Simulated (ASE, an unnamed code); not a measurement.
**A script that builds random wurtzite alloy of AlN and GaN (72 atoms)**

The cell is an input for a DFT calculation. Recipe: wurtzite AlN, 3 x 3 x 2 conventional cells, 18 of 36 Al sites given to Ga at random (x = 0.500), lattice by Vegard's rule (a = 3.151 Å, c = 5.083 Å); not relaxed, displaced by a Gaussian of 0.02 Å.

The cell that is wanted:

The cell holds 72 atoms: 18 Ga, 36 N and 18 Al. Cell: a = 9.451 Å, b = 9.452 Å, c = 10.167 Å, α = 90.0°, β = 90.0°, γ = 120.0°. It derives from AlN (wurtzite) and GaN, repeated 3×3×2.

```xyz
72
Lattice="9.4515 0.0000 0.0000 -4.7257 8.1852 0.0000 0.0000 0.0000 10.1670" Properties=species:S:1:pos:R:3 pbc="T T T"
Ga    0.0067    0.0173    0.0108
N    -0.0149    1.8425    0.6163
Al   -0.0002    1.8184    2.5226
N     9.4134    0.0129    3.1425
Ga    0.0060    0.0132    5.0746
N    -0.0258    1.8372    5.7001
Al   -0.0129    1.8332    7.5972
N     0.0060    0.0386    8.2281
Al    7.8557    2.7534    0.0046
N    -1.6196    4.5205    0.6145
Al   -1.5935    4.5398    2.5265
N     7.8592    2.7385    3.1617
Ga   -1.5796    2.7646    5.0474
N    -1.5795    4.5409    5.7074
Al   -1.5998    4.5192    7.6244
N     7.8641    2.7418    8.2305
Ga    6.2738    5.4429   10.1400
N    -3.1470    7.2651    0.5951
Al   -3.1697    7.2793    2.5804
N     6.2805    5.4398    3.1475
Ga    6.2572    5.4343    5.1097
N    -3.1461    7.2741    5.7182
Ga   -3.1241    7.2858    7.6159
N    -3.1515    5.4868    8.2085
Al    3.1822    0.0086    0.0056
N     3.1736    1.8231    0.6065
Al    3.1488    1.8585    2.5232
N    -1.5948    8.1756    3.1727
Ga   -1.5630    8.1694    5.1043
N     3.1679    1.7954    5.6767
Al    3.1596    1.8172    7.6155
N     3.1355    0.0002    8.2586
Al    1.6109    2.7223   10.1609
N     1.5744    4.5695    0.6264
Al    1.5860    4.5209    2.5324
N     1.5690    2.7570    3.1842
Ga    1.5942    2.7470    5.1055
N     1.5946    4.6016    5.6924
Al    1.6151    4.5802    7.6444
N     1.5858    2.7479    8.2069
Ga   -0.0345    5.4547   10.1554
N    -0.0010    7.2752    0.6624
Al   -0.0135    7.2534    2.5425
N    -0.0142    5.4556    3.1490
Al   -0.0044    5.4478    5.0861
N    -0.0305    7.2704    5.7115
Ga    0.0066    7.2982    7.6132
N     0.0199    5.4817    8.2299
Ga    6.3202    0.0281    0.0183
N     6.3146    1.8430    0.5802
Ga    6.3150    1.8206    2.5249
N     1.5996    8.1700    3.1730
Ga    6.2943    0.0311    5.1102
N     6.2602    1.8485    5.7223
Ga    6.3529    1.8053    7.6609
N     6.3019    0.0287    8.2397
Al    4.7183    2.7259   10.1492
N     4.7160    4.5486    0.6361
Al    4.7080    4.5304    2.5330
N     4.7390    2.7224    3.1413
Ga    4.7137    2.7227    5.0512
N     4.7297    4.5689    5.7044
Al    4.7079    4.5418    7.6138
N     4.7162    2.7138    8.2526
Ga    3.1406    5.4554    0.0162
N     3.1535    7.3351    0.6101
Ga    3.1482    7.2558    2.5359
N     3.1694    5.4484    3.1520
Al    3.1786    5.4097    5.1126
N     3.1759    7.2692    5.6579
Ga    3.1413    7.2820    7.6124
N     3.1319    5.4488    8.2382
```

Q: Which script makes it?

build.py (ASE 3.29.0):

```python
import numpy as np
from ase.build import bulk

u = bulk('AlN', 'wurtzite', a=3.1505, c=5.0835, u=0.3795)
atoms = u.repeat([3, 3, 2])
rng = np.random.default_rng(40281)
sites = rng.permutation([a.index for a in atoms if a.symbol == 'Al'])
new = ['Ga'] * 18
for k, e in zip(sites, new): atoms[k].symbol = e
atoms.rattle(0.02, seed=40281)
atoms.wrap()
atoms.write('structure.xyz')
print(atoms.get_chemical_formula(), len(atoms), 'atoms; cell', atoms.cell.cellpar().round(3))
```

```console
$ python build.py
Al18Ga18N36 72 atoms; cell [  9.452   9.452  10.167  90.     90.    120.   ]
```

Bonds by pair of elements; cutoffs follow the first minimum of g(r), held within bounds set by covalent radii, and pairs that aren't listed don't count as bonded:

```csv
pair A-B,cutoff (Å),bonds,mean length (Å),spread (Å),shortest (Å),B about A,A about B
N-Al,2.38,72,1.92,0.027,1.85,2,4
N-Ga,2.38,72,1.92,0.025,1.85,2,4
```

How many atoms have how many bonded neighbours:

```csv
element,mean,4
Al,4,18
Ga,4,18
N,4,36
```

Run times and hardware (AlGaN2, 72 atoms), on shared hosts:

| program | run | level | k-mesh | cutoff | hardware | wall time |
| --- | --- | --- | --- | --- | --- | --- |
| ASE | building the cell | – | – | – | 1 thread of Intel Xeon at 2.80GHz (Skylake/Cascade Lake) | 2 s |
| unnamed code | SCF and DOS | PBEsol | 1×1×1 | 420 eV | 8 threads of Arm Neoverse V2 | 5.4 s |

[Logs are printed without paths, hosts, clocks, repeated set-up lines and the standing remarks that a program may print on its own settings, such as how far it seeks lower states.]

[Hosts, paths, dates, database ids (printed as entryN), source tags and the programs' standing remarks are cut or masked in the printed files.]
